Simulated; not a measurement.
## Al(111) / 6.0 Å vacuum / Au(111): current against voltage

Do two unlike metals across vacuum rectify? Test case: Al(111) / 6.0 Å vacuum / Au(111).

Program: an electronic-structure code. Level of theory: plane-wave DFT, PBEsol, PAW files; density and current solved under bias between two reservoirs (Landauer), atoms on ideal sites; PAW set soft_1. Results are calculated unless marked as measured.

### Step 1. Starting point

The cell holds 22 atoms: 11 Al and 11 Au. Its edges and angles: a = 2.862 Å, b = 2.862 Å, c = 67.270 Å, α = 90.0°, β = 90.0°, γ = 120.0°. It derives from Al and Au. Regions: left lead, 11 atoms (11 Al); right lead, 11 atoms (11 Au). Vacuum lies along c.

### Step 2. Under bias

The density is solved on a 8×8 mesh with one point along the slab's normal, since vacuum closes the cell; the transmission takes a finer 18×18 mesh, because tunnelling weighs small parts of the zone. The current is taken at 300 K, and the energy step of 0.036 eV resolves that Fermi function; the density is filled with the wider smearing of 0.1 eV, which the coarser mesh needs. The outer part of each lead acts as a reservoir. Both signs of the bias are run because the two electrodes differ.

input.yaml

```yaml
crystal:
  lattice:
    - [2.862347037, 0.0, 0.0]
    - [-1.4311735185, 2.4788652485, 0.0]
    - [0.0, 0.0, 67.2703293016]
  atoms:
    - { symbol: Al, position: [0.0, 0.0, 0.1040577632] }
    - { symbol: Al, position: [0.3333333333, 0.6666666667, 0.1387996263] }
    - { symbol: Al, position: [0.6666666667, 0.3333333333, 0.1735414894] }
    - { symbol: Al, position: [0.0, 0.0, 0.2082833525] }
    - { symbol: Al, position: [0.3333333333, 0.6666666667, 0.2430252155] }
    - { symbol: Al, position: [0.6666666667, 0.3333333333, 0.2777670786] }
    - { symbol: Al, position: [0.0, 0.0, 0.3125089417] }
    - { symbol: Al, position: [0.3333333333, 0.6666666667, 0.3472508047] }
    - { symbol: Al, position: [0.6666666667, 0.3333333333, 0.3819926678] }
    - { symbol: Al, position: [0.0, 0.0, 0.4167345309] }
    - { symbol: Al, position: [0.3333333333, 0.6666666667, 0.4514763939] }
    - { symbol: Au, position: [0.0, 0.0, 0.5406687624] }
    - { symbol: Au, position: [0.3333333333, 0.6666666667, 0.5761961099] }
    - { symbol: Au, position: [0.6666666667, 0.3333333333, 0.6117234573] }
    - { symbol: Au, position: [0.0, 0.0, 0.6472508047] }
    - { symbol: Au, position: [0.3333333333, 0.6666666667, 0.6827781522] }
    - { symbol: Au, position: [0.6666666667, 0.3333333333, 0.7183054996] }
    - { symbol: Au, position: [0.0, 0.0, 0.753832847] }
    - { symbol: Au, position: [0.3333333333, 0.6666666667, 0.7893601945] }
    - { symbol: Au, position: [0.6666666667, 0.3333333333, 0.8248875419] }
    - { symbol: Au, position: [0.0, 0.0, 0.8604148893] }
    - { symbol: Au, position: [0.3333333333, 0.6666666667, 0.8959422368] }
kpoints:
  mp_grid: { grid: [8, 8, 1] }
hamiltonian:
  xc: pbesol
  pseudopotentials: { kind: paw, paw: { folder: soft_1 }, xc_functional: pbe }
scf:
  occupations: { method: fermi_dirac, width: 0.1 }
  max_iter: 80
output:
  current_voltage:
    leads: [[4, 5], [15, 16]]
    bias: [0.5, -0.5, 1.0, -1.0]
    kmesh: [18, 18]
    de: 0.036
    electrode_ends: [10, 11]
  write_potential: true
  write_density: true
  volumetric_format: npy
  elf: true
```

Command:

```bash
$ dft run input.yaml --threads 4 --pin off --max-ram 15360MiB --backend cpu --events-out ev --progress --plain --runs-dir out
```

Numbers of over 12 decimals in the logs are rounded to 6 here.

The program printed:

```text
Engine: dft, aarch64-unknown-linux-gnu
Pseudopotentials: kind: paw
Pseudopotential: Al, paw, valence charge 3, recommended cutoff 420 eV (normal), soft_1/Al.paw
Pseudopotential: Au, paw, valence charge 19, recommended cutoff 420 eV (normal), soft_1/Au.paw
Functional definition: PBEsol
  exchange = pbesol_x
  correlation = pbesol_c
Crystal: 22 atoms, lattice volume = 477.308 Å³
Basis set: ecut = 420 eV, 9381 PW (Γ)
Bands: 146, of which v1, the nominal top of the filled ones, is band 121 counted from 1 (120 counted from 0)
Symmetry: 6 space group operations
Space group: P3m1 (ITA 156), of the structure as read, at distance tolerance 7.8e-5 Å
k-points: 10 of 64 (time reversal used)
Non-local potential: Al, projectors of the file, l = 0: 2, l = 1: 2, l = 2: 1
Non-local potential: Au, projectors of the file, l = 0: 3, l = 1: 2, l = 2: 2, l = 3: 1
PAW form: soft (Blöchl's): semilocal exchange-correlation on the pseudo side does not see the compensation charge
PAW frozen core: Al, regenerated for the run's functional, and the local potential with it (the file was generated under x = pbe(κ = 0.804, μ = 0.219515), c = pbe(β = 0.066725))
PAW frozen core: Au, regenerated for the run's functional, and the local potential with it (the file was generated under x = pbe(κ = 0.804, μ = 0.219515), c = pbe(β = 0.066725))
PAW one-centre angular grid: Al, 110 points (default); XC on 64 Gauss nodes
PAW one-centre angular grid: Au, 590 points (default); XC on 64 Gauss nodes
Initial wavefunctions: pseudopotential atomic-orbital guess
Functional: x = pbesol(κ = 0.804, μ = 0.123457), c = pbesol(β = 0.046)
SCF iter   1: F=—  HF=-148878.480899 eV  |F-HF|=—  |Δ(HF+E_count)|=         —  Δρ=8.39e-2  dr2=4.72e3  ethr=3.10e-3  ⟨swp⟩=8.2  Hψ=6413  notcnv=0  defer=27
preconditioner: auto → LDOS  [metal: Δε(μ)=0.017 eV  Ē_g=6.160 eV  σ=0.100 eV  W_gap=0.04  n_scr=52 (ndim 8)  ℏωp=21.1 eV  f_vac=0.196  D(μ)=20.20/eV (n_scr^D=196)  β→1.0]
SCF iter   2: F=—  HF=-148870.378537 eV  |F-HF|=—  |Δ(HF+E_count)|=    8.10e0  Δρ=3.15e-2  dr2=8.89e2  ethr=3.10e-3  ⟨swp⟩=3.0  Hψ=3067  notcnv=0  defer=63
SCF iter   3: F=—  HF=-148868.286447 eV  |F-HF|=—  |Δ(HF+E_count)|=    2.09e0  Δρ=4.01e-2  dr2=1.36e1  ethr=3.10e-3  ⟨swp⟩=2.9  Hψ=3257  notcnv=0  defer=61
SCF iter   4: F=—  HF=-148865.594472 eV  |F-HF|=—  |Δ(HF+E_count)|=    2.69e0  Δρ=5.41e-3  dr2=2.80e1  ethr=3.10e-3  ⟨swp⟩=2.3  Hψ=2577  notcnv=0  defer=68
SCF iter   5: F=—  HF=-148865.500727 eV  |F-HF|=—  |Δ(HF+E_count)|=   9.37e-2  Δρ=2.67e-3  dr2=8.43e-1  ethr=3.10e-3  ⟨swp⟩=2.0  Hψ=1463  notcnv=0  defer=68
SCF iter   6: F=—  HF=-148865.478448 eV  |F-HF|=—  |Δ(HF+E_count)|=   2.23e-2  Δρ=1.04e-3  dr2=8.15e-1  ethr=3.48e-4  ⟨swp⟩=2.4  Hψ=2307  notcnv=0  defer=67
SCF iter   7: F=—  HF=-148865.476227 eV  |F-HF|=—  |Δ(HF+E_count)|=   2.22e-3  Δρ=3.39e-4  dr2=3.57e-2  ethr=3.37e-4  ⟨swp⟩=1.4  Hψ=1395  notcnv=0  defer=67
SCF iter   8: F=—  HF=-148865.474138 eV  |F-HF|=—  |Δ(HF+E_count)|=   2.09e-3  Δρ=1.08e-4  dr2=4.01e-3  ethr=1.48e-5  ⟨swp⟩=1.8  Hψ=1865  notcnv=0  defer=67
SCF iter   9: F=—  HF=-148865.474076 eV  |F-HF|=—  |Δ(HF+E_count)|=   6.20e-5  Δρ=3.06e-5  dr2=1.11e-4  ethr=1.66e-6  ⟨swp⟩=1.6  Hψ=1644  notcnv=0  defer=67
SCF iter  10: F=—  HF=-148865.474044 eV  |F-HF|=—  |Δ(HF+E_count)|=   3.25e-5  Δρ=1.45e-5  dr2=1.69e-6  ethr=4.58e-8  ⟨swp⟩=1.9  Hψ=2012  notcnv=0  defer=67
SCF iter  11: F=—  HF=-148865.474240 eV  |F-HF|=—  |Δ(HF+E_count)|=   1.96e-4  Δρ=4.14e-6  dr2=1.47e-7  ethr=7.00e-10  ⟨swp⟩=2.4  Hψ=2470  notcnv=0  defer=67
SCF iter  12: F=-148865.474240 eV  HF=-148865.474240 eV  |F-HF|=1.01e-8  |Δ(HF+E_count)|=   1.93e-8  Δρ=1.13e-6  dr2=1.58e-8  ethr=4.13e-11  ⟨swp⟩=15.4  Hψ=5641  notcnv=0
SCF 1 converged in 12 iterations: F = -148865.474240 eV  dr2 = 1.58e-8
  greatest PAW one-centre occupation: 1.000 electrons in one spin orbital (limit 2), on the Au atom at site 18 (counted from 0), in its partial waves of l = 0
bias +0 V, iteration  1: dr2 1.82e-1 eV, mean Fermi level 9.9514 eV
bias +0 V, iteration  2: dr2 1.00e-2 eV, mean Fermi level 9.9469 eV
bias +0 V, iteration  3: dr2 3.71e-4 eV, mean Fermi level 9.9489 eV
bias +0 V, iteration  4: dr2 3.25e-5 eV, mean Fermi level 9.9478 eV
bias +0 V, iteration  5: dr2 4.04e-6 eV, mean Fermi level 9.9481 eV
bias +0 V, iteration  6: dr2 6.90e-7 eV, mean Fermi level 9.9481 eV
bias +0 V, iteration  7: dr2 2.85e-8 eV, mean Fermi level 9.9481 eV
bias +0.5 V, iteration  1: dr2 1.27e2 eV, mean Fermi level 9.9632 eV
bias +0.5 V, iteration  2: dr2 1.67e1 eV, mean Fermi level 9.9534 eV
bias +0.5 V, iteration  3: dr2 7.66e-3 eV, mean Fermi level 9.9451 eV
bias +0.5 V, iteration  4: dr2 1.84e-4 eV, mean Fermi level 9.9474 eV
bias +0.5 V, iteration  5: dr2 3.36e-5 eV, mean Fermi level 9.9474 eV
bias +0.5 V, iteration  6: dr2 3.83e-6 eV, mean Fermi level 9.9479 eV
bias +0.5 V, iteration  7: dr2 2.40e-7 eV, mean Fermi level 9.9479 eV
bias +0.5 V, iteration  8: dr2 3.22e-8 eV, mean Fermi level 9.9479 eV
bias -0.5 V, iteration  1: dr2 8.28e-4 eV, mean Fermi level 9.9478 eV
bias -0.5 V, iteration  2: dr2 1.14e-5 eV, mean Fermi level 9.9488 eV
bias -0.5 V, iteration  3: dr2 7.77e-7 eV, mean Fermi level 9.9489 eV
bias -0.5 V, iteration  4: dr2 1.31e-7 eV, mean Fermi level 9.9490 eV
bias -0.5 V, iteration  5: dr2 8.85e-9 eV, mean Fermi level 9.9490 eV
bias +1 V, iteration  1: dr2 5.68e-3 eV, mean Fermi level 9.9449 eV
bias +1 V, iteration  2: dr2 4.19e-4 eV, mean Fermi level 9.9462 eV
bias +1 V, iteration  3: dr2 2.81e-4 eV, mean Fermi level 9.9467 eV
bias +1 V, iteration  4: dr2 5.29e-6 eV, mean Fermi level 9.9470 eV
bias +1 V, iteration  5: dr2 2.42e-6 eV, mean Fermi level 9.9471 eV
bias +1 V, iteration  6: dr2 3.67e-7 eV, mean Fermi level 9.9471 eV
bias +1 V, iteration  7: dr2 2.81e-8 eV, mean Fermi level 9.9471 eV
bias -1 V, iteration  1: dr2 2.22e-3 eV, mean Fermi level 9.9486 eV
bias -1 V, iteration  2: dr2 4.06e-4 eV, mean Fermi level 9.9507 eV
bias -1 V, iteration  3: dr2 1.79e-4 eV, mean Fermi level 9.9517 eV
bias -1 V, iteration  4: dr2 7.94e-6 eV, mean Fermi level 9.9519 eV
bias -1 V, iteration  5: dr2 3.62e-6 eV, mean Fermi level 9.9520 eV
bias -1 V, iteration  6: dr2 4.31e-7 eV, mean Fermi level 9.9521 eV
bias -1 V, iteration  7: dr2 1.44e-7 eV, mean Fermi level 9.9521 eV
bias -1 V, iteration  8: dr2 1.36e-8 eV, mean Fermi level 9.9521 eV
transmission: 111 of 1110 steps passed
transmission: 222 of 1110 steps passed
[...]
transmission: 1258 of 1258 steps passed
WARN: The output density's exchange-correlation potential varies sharply where the density is thin. Do not read a vacuum level from v_tot or v_xc, or from such a field of the output density. On a cell that repeats whose density bears no net charge and no dipole along the vacuum's axis use v_es (v_loc + v_h of the components); under efield.dipole_correction with no amplitude use v_es + v_field, which holds any externa [...]
SCF converged after 12 iterations
Free energy (F): -148865.474240 eV
Harris-Foulkes:  -148865.474240 eV  (|F-HF|=1.01e-8)
Internal energy: -148865.164104 eV  (E = F + TS)
E sigma→0 (E₀):  -148865.319172 eV
Entropy (-TS):   -0.310136 eV (-14.097 meV/atom)
Fermi energy:    9.938315 eV
--- Per-component energies (eV) ---
  E_band       = -4321.376650
  E_kinetic    = 6598.385544
  E_local      = -1754020.836103  (includes V_loc(G=0)·N_el)
  E_nonlocal   = 1227.659758
  E_hartree    = 874739.837132
  E_xc         = -2761.399670
  E_vxc        = -3187.438750  (∫ρ·V_xc dr)
  E_paw        = -110518.136191  (= ΣΔE_a)
  E_vpaw       = -4418.780218  (= ΣTr[D̂ρ^β])
  E_aug_tail   = 0.018189  (compensation charges beyond the density's cutoff)
  E_ewald      = 835865.691911
  E_core_change = 3.615327  (= ΣΔE_core)
  E_smearing   = -0.310136  (= −TS)
  E_closure    = 0.000000  (closes the sum)
  Σ components = -148865.474240   (vs F -148865.474240, Δ=0.00e0)
--- Band table (eV; the first three rows and the last of 10) ---
  k-point 0: bands = [... 117 lower, 7.8482, 7.8482, 7.9151, 7.9151, 7.9457, 8.3760, 9.2362, 9.3904, ... 21 higher]
  k-point 1: bands = [... 117 lower, 7.8682, 7.9412, 8.1578, 8.7149, 8.7457, 9.4740, 9.9782, 10.3852, ... 21 higher]
  k-point 2: bands = [... 117 lower, 8.4694, 8.5472, 9.1667, 9.7234, 9.9414, 10.8088, 10.8859, 11.7286, ... 21 higher]
  k-point 9: bands = [... 117 lower, 9.3223, 9.4121, 9.6527, 9.7234, 10.0806, 10.6531, 11.1147, 11.2459, ... 21 higher]
--- Current–voltage curve ---
  leads      : [4, 5] from 7.00 to 30.37 and [15, 16] from 36.37 to 60.27 Å, reservoirs outside 21.87 and 45.06
  electrodes : end at 30.37 and 36.37 Å
  density    : 183 bands, filled at a thermal energy of 1.000e-1 eV; current at 300 K
  bias (V)   current (A)   every other point   every other energy   edges, levels   drop (V)   electrons moved   misfit (meV)   iterations
        +0      0.0000e0            0.0000e0             0.0000e0        0.0000e0     +0.000            0.00e0           50.1   7
      +0.5     2.0056e-7           2.1892e-7            2.0074e-7      1.2252e-12     +0.496           6.28e-3           49.8   8
      -0.5    -2.2966e-7          -2.4867e-7           -2.2969e-7      2.4163e-10     -0.495          -6.28e-3           50.5   5
        +1     3.8763e-7           3.4822e-7            3.8825e-7      1.7216e-12     +0.990           1.23e-2           49.9   7
        -1    -4.8985e-7          -5.1314e-7           -4.8987e-7      3.2428e-11     -0.989          -1.22e-2           50.4   8
  At 0 V the conductance is 4.5510e-7 S, 6.4140e12 S/m².
```

It took 6.9 min on 4 threads of Arm Neoverse V1, shared host; peak memory 2.4 GiB; 25 min of CPU time.

In the SCF lines HF is the Harris–Foulkes energy and dr2 the Hartree energy of the density residual, in eV; the loop may stop once dr2 is under the threshold and the program's other checks hold. Hψ counts applications of the Hamiltonian.

This step gave:

* free energy: -148865.4742 eV
* energy at zero smearing: -148865.3192 eV
* Fermi energy: 9.938 eV
* conductance at 0 V: 6.41e12 S/m²
* conductance at 0 V per cell: 0.005874 G₀
* current at 0.5 V: 2.01e-7 A
* voltage drop at 0.5 V: 0.4960 V
* current at -0.5 V: -2.30e-7 A
* voltage drop at -0.5 V: -0.4951 V
* current at 1 V: 3.88e-7 A
* voltage drop at 1 V: 0.9905 V
* current at -1 V: -4.90e-7 A
* voltage drop at -1 V: -0.9891 V
* cell area: 7.095 Å²
* I/V at the lowest positive bias, per cell: 0.005177 G₀

Cell area 7.095 Å². The current through one cell, I by bias:

```
bias (V)  current through one cell, I (nA)
  -1.000                              -490
  -0.500                              -230
   0.000                                 0
   0.500                               201
   1.000                               388
```

Curves for up to five of the biases; the window between the two Fermi levels is ±V/2. The transmission per spin, zone mean by energy, zero at the mean Fermi level; read off at these points:

```
energy (eV)      0 V    0.5 V   -0.5 V      1 V     -1 V
     -0.792        -        -        -  0.00287  0.00354
     -0.684        -        -        -  0.00319  0.00375
     -0.576        -        -        -  0.00352  0.00409
     -0.468        -  0.00420  0.00430  0.00383  0.00447
     -0.324        -  0.00455  0.00439  0.00389  0.00501
     -0.216  0.00483  0.00509  0.00484  0.00455  0.00542
     -0.108  0.00534  0.00474  0.00532  0.00409  0.00532
      0.000  0.00585  0.00511  0.00583  0.00502  0.00586
      0.036  0.00608  0.00522  0.00603  0.00483  0.00605
      0.108  0.00566  0.00532  0.00644  0.00490  0.00647
      0.216  0.00617  0.00525  0.00712  0.00541  0.00723
      0.324        -  0.00585  0.00757  0.00596  0.00788
      0.468        -  0.00672  0.00829  0.00696  0.00900
      0.576        -        -        -  0.00542  0.00951
      0.684        -        -        -  0.00595  0.00945
      0.792        -        -        -  0.00729   0.0104
```

Open channels of the leads at 0 V, zone mean against energy, zero at the Fermi level:

```
energy (eV)  channels left  channels right
     -0.288           1.24           0.731
     -0.252           1.28           0.731
     -0.216           1.28           0.769
     -0.180           1.35           0.806
     -0.144           1.35           0.806
     -0.108           1.28           0.806
     -0.072           1.32           0.806
     -0.036           1.30           0.806
      0.000           1.34           0.806
      0.036           1.37           0.806
      0.072           1.37           0.806
      0.108           1.37           0.787
      0.144           1.37           0.787
      0.180           1.30           0.787
      0.216           1.37           0.787
      0.252           1.37           0.787
      0.288           1.43           0.787
```

Hartree potential energy less that at 0 V, planar mean against z:

```
z (Å)  0.5 V (eV)  -0.5 V (eV)  1 V (eV)  -1 V (eV)
    0      0.0042      -0.0127   0.00796    -0.0302
    5       0.230       -0.238     0.459     -0.479
   10       0.249       -0.248     0.498     -0.494
   15       0.249       -0.252     0.498     -0.499
   20       0.249       -0.243     0.496     -0.483
   25       0.249       -0.248     0.496     -0.493
   30       0.248       -0.247     0.495     -0.492
   35      -0.210        0.213    -0.411      0.407
   40      -0.247        0.249    -0.492      0.496
   45      -0.246        0.248    -0.491      0.497
   50      -0.248        0.250    -0.495      0.501
   55      -0.250        0.250    -0.500      0.503
   60      -0.248        0.249    -0.496      0.500
   65      -0.103       0.0963    -0.205      0.190
```

Valence density in the ca plane at fractional y = 0.667, with atoms of Al and Au within 0.2 Å of it. It is the smooth field of the valence electrons, not physical close to the nuclei.

Ten steps, logarithmic in the rise over the least value, from '0' (0 e/Å³) to '9' (13 e/Å³), each cell a mean:
```
12221222111112211000000000013455321222222245
12221222111112211000000000013455321222222345
22111122211112211000000000012344322355422234
21111111211211111100000000011232223688742223
11111111111210011100000000001122124799853222
11111111112210011100000000001122124799863222
21111111211211111100000000011222223688742222
22111112211112211000000000012343222355432234
```
Columns run along c (16.0 Å, from fractional 0.38 to 0.61 of the cell), rows up along a (2.9 Å). Atoms in or near the plane, at fractional coordinates: Al at (0.45, 0.33), Au at (0.58, 0.33).

[end of part 1 of 2]

[Logs are printed without paths, hosts, clocks, repeated set-up lines and the standing remarks that a program may print on its own settings, such as how far it seeks lower states.]

[Hosts, paths, dates, database ids (printed as entryN), source tags and the programs' standing remarks are cut or masked in the printed files.]
